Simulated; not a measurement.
# Rb on Co(0001): change of the work function, part 2 of 2

How does one ordered layer of Rb (fcc site) change the work function of Co(0001), and what dipole does each adsorbate carry?

Plane-wave DFT, PBE, built-in PAW.

So far, work function, upper face (eV): step 2 (the clean slab) 4.93; step 3 (adsorbate added) 2.04; step 5 (the slab at 0.25 ML, atoms frozen) 2.04; step 6 (the substrate of the 0.25 ML cell alone) 4.93; step 7 (the adsorbate layer of the 0.25 ML cell alone) 2.29.

### Step 8. Density difference at 0.25 ML

This step: plane-wave DFT, PBE, built-in PAW; density difference on adsorption.

The densities of the parts are taken from that of the whole and averaged over planes; the first moment of what is left gives the step in the potential.

Numbers from this step:

```yaml
largest_charge_moved: 0.009956 e/Å²
potential_step_from_the_moved_charge: -2.894 eV
```

Planar mean, whole system less its parts. The electron density difference by z:

```tsv
z (Å)	electron density difference (e/Å³)
5	3.5e-7
6	4.0e-6
7	8.7e-6
8	-2.8e-5
9	-9.3e-5
10	2.8e-5
11	-4.5e-4
12	1.7e-5
13	7.8e-5
14	-2.1e-4
15	-1.5e-4
16	0.0120
17	6.6e-4
18	-0.00515
19	-0.00191
20	-0.00127
21	7.2e-5
22	1.7e-4
23	7.7e-5
24	2.5e-5
25	6.9e-6
26	1.6e-6
27	2.4e-7
```

Planar mean, whole system less its parts. Table of electrons moved below z by z:

z (Å), electrons moved below z (e/Å²) and a bar from the least value:
```
        5    0.00000 ###
        6    0.00000 ###
        7    0.00001 ###
        8    0.00000 ###
        9   -0.00001 ###
       10   -0.00002 ###
       11   -0.00002 ###
       12    0.00000 ###
       13   -0.00001 ###
       14   -0.00015 ###
       15   -0.00122 
       16    0.00177 ########
       17    0.00989 ##############################
       18    0.00506 #################
       19    0.00183 ########
       20    0.00002 ###
       21   -0.00035 ##
       22   -0.00018 ###
       23   -0.00006 ###
       24   -0.00002 ###
       25    0.00000 ###
       26    0.00000 ###
```

### Step 9. The same run with other settings

This step: plane-wave DFT, PBE, built-in PAW.

System of this step: Rb/Co(0001). The cell holds 17 atoms: 16 Co and 1 Rb. Cell: a = 5.020 Å, b = 5.020 Å, c = 27.360 Å, α = 90.0°, β = 90.0°, γ = 60.0°. Vacuum lies along c.

An input spoilt on purpose, to show how the run answers: it repeats the earlier run at 0.25 ML with efield.ramp_position from 0.97 to 0.454, and scf.max_iter set to 100; its output block differs too.

input.yaml

```yaml
crystal:
  lattice:
    - [5.02, 0.0, 0.0]
    - [2.51, 4.347447527, 0.0]
    - [0.0, 0.0, 27.3599789109]
  atoms:
    - { symbol: Co, position: [0.3333333333, 0.3333333333, 0.328947622], spin: 1.81 }
    - { symbol: Co, position: [0.0, 0.0, 0.4033486296], spin: 1.75 }
    - { symbol: Co, position: [0.3333333333, 0.3333333333, 0.4781506991], spin: 1.73 }
    - { symbol: Co, position: [0.0, 0.0, 0.5492882311], spin: 1.78 }
    - { symbol: Co, position: [0.3333333333, 0.8333333333, 0.328947622], spin: 1.81 }
    - { symbol: Co, position: [0.0, 0.5, 0.4033486296], spin: 1.75 }
    - { symbol: Co, position: [0.3333333333, 0.8333333333, 0.4781506991], spin: 1.73 }
    - { symbol: Co, position: [0.0, 0.5, 0.5492882311], spin: 1.78 }
    - { symbol: Co, position: [0.8333333333, 0.3333333333, 0.328947622], spin: 1.81 }
    - { symbol: Co, position: [0.5, 0.0, 0.4033486296], spin: 1.75 }
    - { symbol: Co, position: [0.8333333333, 0.3333333333, 0.4781506991], spin: 1.73 }
    - { symbol: Co, position: [0.5, 0.0, 0.5492882311], spin: 1.78 }
    - { symbol: Co, position: [0.8333333333, 0.8333333333, 0.328947622], spin: 1.81 }
    - { symbol: Co, position: [0.5, 0.5, 0.4033486296], spin: 1.75 }
    - { symbol: Co, position: [0.8333333333, 0.8333333333, 0.4781506991], spin: 1.73 }
    - { symbol: Co, position: [0.5, 0.5, 0.5492882311], spin: 1.78 }
    - { symbol: Rb, position: [0.1666666667, 0.1666666667, 0.671052378] }
magnetization:
  spin_polarized: true
kpoints:
  mp_grid: { grid: [7, 7, 1] }
hamiltonian:
  xc: pbe
scf:
  occupations: { method: fermi_dirac, width: 0.1 }
  convergence: { dr2_threshold: 1.0e-08 }
  max_iter: 100
efield:
  axis: 3
  dipole_correction: true
  ramp_position: 0.454
  ramp_width: 0.06
relax:
  f_tol: 0.02
  max_steps: 60
  constraints: [{ sites: [0, 1, 4, 5, 8, 9, 12, 13] }]
output:
  bader: true
  dos: { projected: true, e_range: [-8, 4] }
  write_potential: true
  write_density: true
  volumetric_format: npy
```

Run with:

```console
dft run input.yaml --threads 4 --pin off --max-ram 12288MiB --backend cpu --events-out ev --progress --plain --runs-dir out
```

Run time: 0.31 s. Hardware: 4 threads of Arm Neoverse V2, shared host; peak memory 1 GiB.

The program refused the input before any cycle.

The program's message: “Error: efield: ion 2 (Co) at fractional coordinate 0.4782 along the field axis lies inside the sawtooth ramp with 2 of the planes that the density is read on at each end, [0.4436, 0.5244] — the ramp m …”

The fault put into the input: the ramp among the atoms.

### Step 10. Varying the input

System of this step: Co(0001). The cell holds 4 atoms: 4 Co. Cell: a = 2.510 Å, b = 2.510 Å, c = 24.107 Å, α = 90.0°, β = 90.0°, γ = 60.0°. Vacuum lies along c.

An input spoilt on purpose, to show how the run answers: it repeats the earlier run at 0 ML with efield.ramp_position from 0.97 to 0.475, and scf.max_iter set to 60.

input.yaml

```yaml
crystal:
  lattice:
    - [2.51, 0.0, 0.0]
    - [1.255, 2.1737237635, 0.0]
    - [0.0, 0.0, 24.10683]
  atoms:
    - { symbol: Co, position: [0.6666666667, 0.6666666667, 0.3733381784], spin: 1.7 }
    - { symbol: Co, position: [0.0, 0.0, 0.4577793928], spin: 1.7 }
    - { symbol: Co, position: [0.6666666667, 0.6666666667, 0.5422206072], spin: 1.7 }
    - { symbol: Co, position: [0.0, 0.0, 0.6266618216], spin: 1.7 }
magnetization:
  spin_polarized: true
kpoints:
  mp_grid: { grid: [14, 14, 1] }
hamiltonian:
  xc: pbe
scf:
  occupations: { method: fermi_dirac, width: 0.1 }
  convergence: { dr2_threshold: 1.0e-08 }
  max_iter: 60
efield:
  axis: 3
  dipole_correction: true
  ramp_position: 0.475
  ramp_width: 0.06
relax:
  f_tol: 0.02
  max_steps: 60
  constraints: [{ sites: [0, 1] }]
output:
  write_potential: true
  write_density: true
  volumetric_format: npy
```

Wall time 0.14 s (4 threads); peak memory 0.31 GiB.

The program refused the input before any cycle.

The program's message: “Error: efield: ion 2 (Co) at fractional coordinate 0.5422 along the field axis lies inside the sawtooth ramp with 2 of the planes that the density is read on at each end, [0.4627, 0.5473] — the ramp m …”

The fault put into the input: the ramp among the atoms.

### Step 11. Outcome

```json
{
  "work function of the clean face": "4.93 eV",
  "work function at 0.25 ML": "2.04 eV",
  "dipole per adsorbate at 0.25 ML, positive end outwards": "1.68 D",
  "step of the potential from the moved charge at 0.25 ML, upper less lower side, atoms held": "-2.89 eV"
}
```

**Reading.** Rb lowers the work function of Co(0001) at the lowest coverage, by 2.89 eV: the adsorbate layer has its positive end outwards. One coverage alone was completed, so no trend follows. The slab has 4 layers, at the tabulated experimental lattice constant, one starting site was run, and quantum-size effects of a slab this thin can reach one or two tenths of an eV. The magnetic order is the one reached from the typed start; other orders were not compared.

[Logs are printed without paths, hosts, clocks, repeated set-up lines and the standing remarks that a program may print on its own settings, such as how far it seeks lower states.]

[Hosts, paths, dates, database ids (printed as entryN), source tags and the programs' standing remarks are cut or masked in the printed files.]

[Maps of the electrostatic potential energy from the program leave out the sawtooth potential of an applied field or a dipole correction, so their vacuum need not be flat; planar profiles and work functions include it.]
